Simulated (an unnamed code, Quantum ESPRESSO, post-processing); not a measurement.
# Work function of Y(0001), 4 layers, one monolayer of Ga on fcc sites, part 5 of 6

Wanted: work functions and the surface dipole of Y(0001), 4 layers, one monolayer of Ga on fcc sites at several levels.

Quantum ESPRESSO 7.5; plane-wave DFT, PBE, GBRV ultrasoft pseudopotentials; geometry and cross-check by the unnamed code with PAW datasets.

So far. Step 9 (Ground state: revPBE, GBRV ultrasoft): The upper face goes from 4.090 eV (PBE, GBRV) to 3.974 eV, a change of -0.116 eV. Step 10 (Ground state: PBEsol, PseudoDojo norm-conserving): The upper face goes from 4.090 eV (PBE, GBRV) to 4.163 eV, a change of +0.073 eV.

## Step 11: Ground state: RPBE, GBRV ultrasoft

Level of this step: plane-wave DFT, RPBE, GBRV ultrasoft pseudopotentials made under PBE (Quantum ESPRESSO 7.5). input_dft overrides the functional of the files.

File gbrv-rpbe.in:

```
&control
  prefix = 'gbrv-rpbe'
  outdir = './out'
  pseudo_dir = './pseudo'
  calculation = 'scf'
  tprnfor = .true.
/
&system
  ibrav = 0
  nat = 5
  ntyp = 2
  ecutwfc = 40
  ecutrho = 200
  input_dft = 'rpbe'
  occupations = 'smearing'
  smearing = 'mv'
  degauss = 0.02
  assume_isolated = 'esm'
  esm_bc = 'bc1'
/
&electrons
  conv_thr = 1e-07
  mixing_beta = 0.4
  electron_maxstep = 120
  mixing_mode = 'local-TF'
/
ATOMIC_SPECIES
  Y   88.9058  y_pbe_v1.4.uspp.F.UPF
  Ga  69.7230  ga_pbe_v1.4.uspp.F.UPF
CELL_PARAMETERS angstrom
  3.64999999999238 0.00000000000000 0.00000000000000
  1.82499999999619 3.16099272380660 0.00000000000000
  0.00000000000000 0.00000000000000 27.60122500000000
ATOMIC_POSITIONS crystal
  Y   0.666666666667 0.666666666667 -0.196196964305
  Y   -0.000000000000 -0.000000000000 -0.092322045705
  Y   0.666666666667 0.666666666667 0.011419329214
  Y   -0.000000000000 -0.000000000000 0.116922518172
  Ga  0.333333333333 0.333333333333 0.196196964305
K_POINTS automatic
  6 6 1 0 0 0
```

On the command line:

```sh
OMP_NUM_THREADS=1 mpirun -n 4 pw.x -nk 2 -in gbrv-rpbe.in > gbrv-rpbe.out
```

Log:

```text
[banner, memory and clock lines left out]
Program PWSCF v.7.5 starts

          URL

     IMPORTANT: XC functional enforced from input :
     Exchange-correlation= RPBE
                           (   1   4  44   4   0   0   0)
     Any further DFT definition will be discarded
     Please, verify this is what you really want

     Message from routine setup:
     using ibrav=0 with symmetry is DISCOURAGED, use correct ibrav instead

     bravais-lattice index     =            0
     lattice parameter (alat)  =       6.8975  a.u.
     unit-cell volume          =    2149.0243 (a.u.)^3
     number of atoms/cell      =            5
     number of atomic types    =            2
     number of electrons       =        63.00
     number of Kohn-Sham states=           38
     kinetic-energy cutoff     =      40.0000  Ry
     charge density cutoff     =     200.0000  Ry
     scf convergence threshold =      1.0E-07
     mixing beta               =       0.4000
     number of iterations used =            8  local-TF  mixing
     Exchange-correlation= RPBE
                           (   1   4  44   4   0   0   0)

     Effective Screening Medium Method
     Boundary Conditions: Vacuum-Slab-Vacuum
     total charge in unit cell        =   0.0000
     grid points for fit at edges     =        4

     celldm(1)=   6.897500  celldm(2)=   0.000000  celldm(3)=   0.000000
     celldm(4)=   0.000000  celldm(5)=   0.000000  celldm(6)=   0.000000

     crystal axes: (cart. coord. in units of alat)
               a(1) = (   1.000000   0.000000   0.000000 )
               a(2) = (   0.500000   0.866025   0.000000 )
               a(3) = (   0.000000   0.000000   7.561979 )

     reciprocal axes: (cart. coord. in units 2 pi/alat)
               b(1) = (  1.000000 -0.577350  0.000000 )
               b(2) = (  0.000000  1.154701  0.000000 )
               b(3) = (  0.000000  0.000000  0.132241 )

     PseudoPot. # 1 for Y  read from file:
     ./pseudo/y_pbe_v1.4.uspp.F.UPF
     Pseudo is Ultrasoft + core correction, Zval = 11.0
     Generated by new atomic code, or converted to UPF format
     Using radial grid of  885 points,  6 beta functions with:
                l(1) =   0
                l(2) =   0
                l(3) =   1
                l(4) =   1
                l(5) =   2
                l(6) =   2
     Q(r) pseudized with  8 coefficients,  rinner =    1.200   1.200   1.200
                                                       1.200   1.200

     PseudoPot. # 2 for Ga read from file:
     ./pseudo/ga_pbe_v1.4.uspp.F.UPF
     Pseudo is Ultrasoft + core correction, Zval = 19.0
     Generated by new atomic code, or converted to UPF format
     Using radial grid of  871 points,  6 beta functions with:
                l(1) =   0
                l(2) =   0
                l(3) =   1
                l(4) =   1
                l(5) =   2
[...]
total energy              =    -786.93222229 Ry
     estimated scf accuracy    <       5.03762282 Ry

     iteration #112     ecut=    40.00 Ry     beta= 0.40
     Davidson diagonalization with overlap
     ethr =  1.01E-03,  avg # of iterations =  1.0

     negative rho (up, down):  1.015E-01 0.000E+00

     total energy              =    -786.93826116 Ry
     estimated scf accuracy    <       4.38051411 Ry

     iteration #113     ecut=    40.00 Ry     beta= 0.40
     Davidson diagonalization with overlap
     ethr =  1.01E-03,  avg # of iterations =  1.0

     negative rho (up, down):  1.322E-01 0.000E+00

     total energy              =    -787.01797584 Ry
     estimated scf accuracy    <       4.12939452 Ry

     iteration #114     ecut=    40.00 Ry     beta= 0.40
     Davidson diagonalization with overlap
     ethr =  1.01E-03,  avg # of iterations =  1.7

     negative rho (up, down):  1.956E-01 0.000E+00

     total energy              =    -787.19209851 Ry
     estimated scf accuracy    <       4.66726175 Ry

     iteration #115     ecut=    40.00 Ry     beta= 0.40
     Davidson diagonalization with overlap
     ethr =  1.01E-03,  avg # of iterations =  4.0

     negative rho (up, down):  1.584E-01 0.000E+00

     total energy              =    -786.68092737 Ry
     estimated scf accuracy    <       4.29808423 Ry

     iteration #116     ecut=    40.00 Ry     beta= 0.40
     Davidson diagonalization with overlap
     ethr =  1.01E-03,  avg # of iterations =  4.6

     negative rho (up, down):  1.052E-01 0.000E+00

     total energy              =    -787.05751009 Ry
     estimated scf accuracy    <      18.05476306 Ry

     iteration #117     ecut=    40.00 Ry     beta= 0.40
     Davidson diagonalization with overlap
     ethr =  1.01E-03,  avg # of iterations =  1.0

     negative rho (up, down):  1.372E-01 0.000E+00

     total energy              =    -787.03268035 Ry
     estimated scf accuracy    <      13.38510918 Ry

     iteration #118     ecut=    40.00 Ry     beta= 0.40
     Davidson diagonalization with overlap
     ethr =  1.01E-03,  avg # of iterations =  1.0

     negative rho (up, down):  1.326E-01 0.000E+00

     total energy              =    -787.03548195 Ry
     estimated scf accuracy    <       9.56936108 Ry

     iteration #119     ecut=    40.00 Ry     beta= 0.40
     Davidson diagonalization with overlap
     ethr =  1.01E-03,  avg # of iterations =  1.0

     negative rho (up, down):  1.223E-01 0.000E+00

     total energy              =    -787.09543168 Ry
     estimated scf accuracy    <      11.26737568 Ry

     iteration #120     ecut=    40.00 Ry     beta= 0.40
     Davidson diagonalization with overlap
     ethr =  1.01E-03,  avg # of iterations =  1.0

     negative rho (up, down):  1.369E-01 0.000E+00

     total energy              =    -787.12088103 Ry
     estimated scf accuracy    <      15.57107032 Ry

     End of self-consistent calculation

     convergence NOT achieved after 120 iterations: stopping

     XML data file, charge density

Note: The following floating-point exceptions are signalling: IEEE_DIVIDE_BY_ZERO IEEE_UNDERFLOW_FLAG
Note: The following floating-point exceptions are signalling: IEEE_DIVIDE_BY_ZERO IEEE_UNDERFLOW_FLAG
Note: The following floating-point exceptions are signalling: IEEE_DIVIDE_BY_ZERO IEEE_UNDERFLOW_FLAG
Note: The following floating-point exceptions are signalling: IEEE_DIVIDE_BY_ZERO IEEE_UNDERFLOW_FLAG
```

The run ended without convergence. The estimated SCF accuracy went from 1.87e+03 Ry in the first cycle kept to 0.638 Ry at best and 15.6 Ry in the last.

More iterations help only where the error still falls; otherwise the mixing, the start or the set-up has to change.

## Step 12: Self-consistent run: no dipole correction

What happens without any correction? The same slab is run as a plain periodic cell.

Level of this step: plane-wave DFT, PBE, GBRV ultrasoft pseudopotentials (Quantum ESPRESSO 7.5).

File nodip.in:

```
&control
  prefix = 'nodip'
  outdir = './out'
  pseudo_dir = './pseudo'
  calculation = 'scf'
  tprnfor = .true.
/
&system
  ibrav = 0
  nat = 5
  ntyp = 2
  ecutwfc = 40
  ecutrho = 200
  occupations = 'smearing'
  smearing = 'mv'
  degauss = 0.02
/
&electrons
  conv_thr = 1e-07
  mixing_beta = 0.4
  electron_maxstep = 120
  mixing_mode = 'local-TF'
/
ATOMIC_SPECIES
  Y   88.9058  y_pbe_v1.4.uspp.F.UPF
  Ga  69.7230  ga_pbe_v1.4.uspp.F.UPF
CELL_PARAMETERS angstrom
  3.64999999999238 0.00000000000000 0.00000000000000
  1.82499999999619 3.16099272380660 0.00000000000000
  0.00000000000000 0.00000000000000 27.60122500000000
ATOMIC_POSITIONS crystal
  Y   0.666666666667 0.666666666667 0.300711290900
  Y   -0.000000000000 -0.000000000000 0.404586209500
  Y   0.666666666667 0.666666666667 0.508327584419
  Y   -0.000000000000 -0.000000000000 0.613830773376
  Ga  0.333333333333 0.333333333333 0.693105219509
K_POINTS automatic
  6 6 1 0 0 0
```

On the command line:

```sh
OMP_NUM_THREADS=1 mpirun -n 4 pw.x -nk 2 -in nodip.in > nodip.out
```

Log:

```text
[banner, memory and clock lines left out]
Program PWSCF v.7.5 starts
[citation notice left out]

[...]
Message from routine setup:
[...]
bravais-lattice index     =            0
     lattice parameter (alat)  =       6.8975  a.u.
     unit-cell volume          =    2149.0243 (a.u.)^3
     number of atoms/cell      =            5
     number of atomic types    =            2
     number of electrons       =        63.00
     number of Kohn-Sham states=           38
     kinetic-energy cutoff     =      40.0000  Ry
     charge density cutoff     =     200.0000  Ry
     scf convergence threshold =      1.0E-07
     mixing beta               =       0.4000
     number of iterations used =            8  local-TF  mixing
     Exchange-correlation=  SLA  PW   PBX  PBC
                           (   1   4   3   4   0   0   0)

[...]
PseudoPot. # 1 for Y  read from file:
     ./pseudo/y_pbe_v1.4.uspp.F.UPF
     Pseudo is Ultrasoft + core correction, Zval = 11.0
     Generated by new atomic code, or converted to UPF format
     Using radial grid of  885 points,  6 beta functions with:
                l(1) =   0
                l(2) =   0
                l(3) =   1
                l(4) =   1
                l(5) =   2
                l(6) =   2
     Q(r) pseudized with  8 coefficients,  rinner =    1.200   1.200   1.200
                                                       1.200   1.200

     PseudoPot. # 2 for Ga read from file:
     ./pseudo/ga_pbe_v1.4.uspp.F.UPF
     Pseudo is Ultrasoft + core correction, Zval = 19.0
     Generated by new atomic code, or converted to UPF format
     Using radial grid of  871 points,  6 beta functions with:
                l(1) =   0
                l(2) =   0
                l(3) =   1
                l(4) =   1
                l(5) =   2
                l(6) =   2
     Q(r) pseudized with  8 coefficients,  rinner =    1.250   1.250   1.250
                                                       1.250   1.250

     atomic species   valence    mass     pseudopotential
     Y                11.00    88.90580     Y ( 1.00)
     Ga               19.00    69.72300     Ga( 1.00)

      6 Sym. Ops. (no inversion) found

[...]
number of k points=     7  Marzari-Vanderbilt smearing, width (Ry)=  0.0200
[...]
Dense  grid:   102583 G-vectors     FFT dimensions: (  32,  32, 240)

     Smooth grid:    73219 G-vectors     FFT dimensions: (  27,  27, 216)

     Initial potential from superposition of free atoms

     starting charge      61.9821, renormalised to      63.0000

     negative rho (up, down):  1.796E-03 0.000E+00
     Starting wfcs are   64 randomized atomic wfcs

     Self-consistent Calculation

     iteration #  1     ecut=    40.00 Ry     beta= 0.40
     Davidson diagonalization with overlap
     ethr =  1.00E-02,  avg # of iterations =  8.7

     negative rho (up, down):  1.453E-01 0.000E+00

     total energy              =    -792.01032951 Ry
     estimated scf accuracy    <     546.65904062 Ry

     iteration #  2     ecut=    40.00 Ry     beta= 0.40
[...]
negative rho (up, down):  2.675E-01 0.000E+00

[...]
total energy              =    -790.95240687 Ry
     estimated scf accuracy    <     168.03020025 Ry

     iteration #  3     ecut=    40.00 Ry     beta= 0.40
[...]
negative rho (up, down):  3.624E-01 0.000E+00

[...]
total energy              =    -787.54533165 Ry
     estimated scf accuracy    <     124.78065553 Ry

     iteration #  4     ecut=    40.00 Ry     beta= 0.40
[...]
negative rho (up, down):  2.129E-01 0.000E+00

[...]
total energy              =    -789.35505087 Ry
     estimated scf accuracy    <      57.07195025 Ry

     iteration #  5     ecut=    40.00 Ry     beta= 0.40
[...]
negative rho (up, down):  2.106E-01 0.000E+00

[...]
total energy              =    -790.75894360 Ry
     estimated scf accuracy    <     133.08972969 Ry

     iteration #  6     ecut=    40.00 Ry     beta= 0.40
[...]
negative rho (up, down):  4.348E-01 0.000E+00

[...]
total energy              =    -776.71978628 Ry
     estimated scf accuracy    <     135.07333951 Ry

[...]
iteration # 38     ecut=    40.00 Ry     beta= 0.40
[...]
negative rho (up, down):  3.616E-04 0.000E+00

[...]
total energy              =    -786.51907117 Ry
     estimated scf accuracy    <       0.00000171 Ry

     iteration # 39     ecut=    40.00 Ry     beta= 0.40
[...]
negative rho (up, down):  3.433E-04 0.000E+00

[...]
total energy              =    -786.51907138 Ry
     estimated scf accuracy    <       0.00000055 Ry

     iteration # 40     ecut=    40.00 Ry     beta= 0.40
[...]
negative rho (up, down):  3.672E-04 0.000E+00

[...]
total energy              =    -786.51907145 Ry
     estimated scf accuracy    <       0.00000015 Ry

     iteration # 41     ecut=    40.00 Ry     beta= 0.40
[...]
negative rho (up, down):  3.051E-04 0.000E+00

[...]
End of self-consistent calculation

          k = 0.0000 0.0000 0.0000 (  9063 PWs)   bands (ev):

   -91.6985 -91.6830 -91.6830 -40.4579 -39.9670 -39.9075 -39.8667 -20.5324
   -20.2275 -20.2275 -20.1606 -19.9506 -19.7774 -19.7774 -19.7429 -19.6947
   -19.6947 -19.6660 -19.6660 -12.0383 -12.0180 -12.0180 -12.0039 -12.0039
    -4.2994  -1.6132  -0.8504   0.0709   0.6760   2.8803   3.1787   3.4813
     3.9205   4.2693   4.2694   4.4110   4.4120   4.4350

          k = 0.0000 0.1925 0.0000 (  9124 PWs)   bands (ev):

   -91.6984 -91.6834 -91.6832 -40.4494 -39.9569 -39.8997 -39.8591 -20.5148
   -20.3219 -20.2489 -20.1310 -19.9690 -19.8480 -19.8028 -19.8026 -19.7569
   -19.7239 -19.7154 -19.6846 -12.0330 -12.0211 -12.0172 -12.0059 -11.9954
    -3.9291  -1.0714  -0.3441   0.5668   1.1917   2.7968   2.8953   3.1401
     3.5806   3.6521   3.9044   4.1718   4.4690   4.6668

[...]
the Fermi energy is     2.7265 ev

!    total energy              =    -786.51907151 Ry
     estimated scf accuracy    <       0.00000005 Ry
     smearing contrib. (-TS)   =      -0.00323266 Ry
     internal energy E=F+TS    =    -786.51583885 Ry

     The total energy is F=E-TS. E is the sum of the following terms:
     one-electron contribution =   -3129.88922986 Ry
     hartree contribution      =    1566.51012633 Ry
     xc contribution           =    -157.64347431 Ry
     ewald contribution        =     934.50673898 Ry

     convergence has been achieved in  41 iterations

     negative rho (up, down):  3.051E-04 0.000E+00

     Forces acting on atoms (cartesian axes, Ry/au):

     atom    1 type  1   force =     0.00000000    0.00000000    0.00688098
     atom    2 type  1   force =     0.00000000    0.00000000   -0.00555527
     atom    3 type  1   force =     0.00000000    0.00000000    0.00005396
     atom    4 type  1   force =     0.00000000    0.00000000    0.00013669
     atom    5 type  2   force =     0.00000000    0.00000000   -0.00151636

     Total force =     0.008974     Total SCF correction =     0.001020
     SCF correction compared to forces is large: reduce conv_thr to get better values

[...]
```

## Step 13: Electrostatic potential

File nodip.pot.in:

```
&inputpp
  prefix = 'nodip'
  outdir = './out'
  filplot = 'nodip.pot.dat'
  plot_num = 11
/
```

On the command line:

```sh
OMP_NUM_THREADS=1 mpirun -n 4 pp.x -in nodip.pot.in > nodip.pot.out
```

The potential energy, planar mean oscillates, so the rows of the table below give means over windows of 2.88 Å about each position, cut where the curve ends. Its maxima inside the range that stand out by 2 % of the span (Å: eV): 9.8: 0.929, 12.7: 0.708, 15.5: 0.896, 18.2: -0.964. Its minima: 8.3: -20.4, 11.2: -20.0, 14.0: -20.1, 16.9: -19.8, 19.1: -7.85.

Electrostatic potential energy of an electron; zero at the Fermi level. Table of potential energy, planar mean by z; means over each step:

```
z (Å)  potential energy, planar mean (eV)
 1.44                                3.57
 4.32                                3.34
 7.20                               -5.30
10.08                               -7.35
12.96                               -7.48
15.84                               -7.12
18.72                               -4.42
21.60                                3.72
24.48                                3.86
27.36                                3.72
```

The vacuum now slopes by 63 meV/Å: the images' field stands in it, and it also polarises the slab.

## Step 14: All levels side by side

All levels:

```csv
level,upper face (eV),lower face (eV),dipole (e Å),CPU time (s)
"QE PBE GBRV, sawtooth",4.101,3.304,-0.05072,-
"QE PBE GBRV, ESM bc1",4.09,3.317,-,-
"QE revPBE GBRV ultrasoft, ESM bc1",3.974,3.231,-,-
"QE PBEsol PseudoDojo norm-conserving, ESM bc1",4.163,3.362,-,-
"QE PBE GBRV, periodic uncorrected (sloping vacuum, so no single level)",3.844,3.499,-,-
"unnamed-code PBE PAW, sawtooth (time of the whole relaxation)",4.11,3.375,-0.04685,45.83
```

The times are CPU seconds on a shared host.

(Continued in part 6 of 6.)

[Logs are printed without paths, hosts, clocks, repeated set-up lines and the standing remarks that a program may print on its own settings, such as how far it seeks lower states.]

[Hosts, paths, dates, database ids (printed as entryN), source tags and the programs' standing remarks are cut or masked in the printed files.]

[Maps of the electrostatic potential energy from the unnamed code leave out the sawtooth potential of an applied field or a dipole correction, so their vacuum need not be flat; planar profiles and work functions include it.]
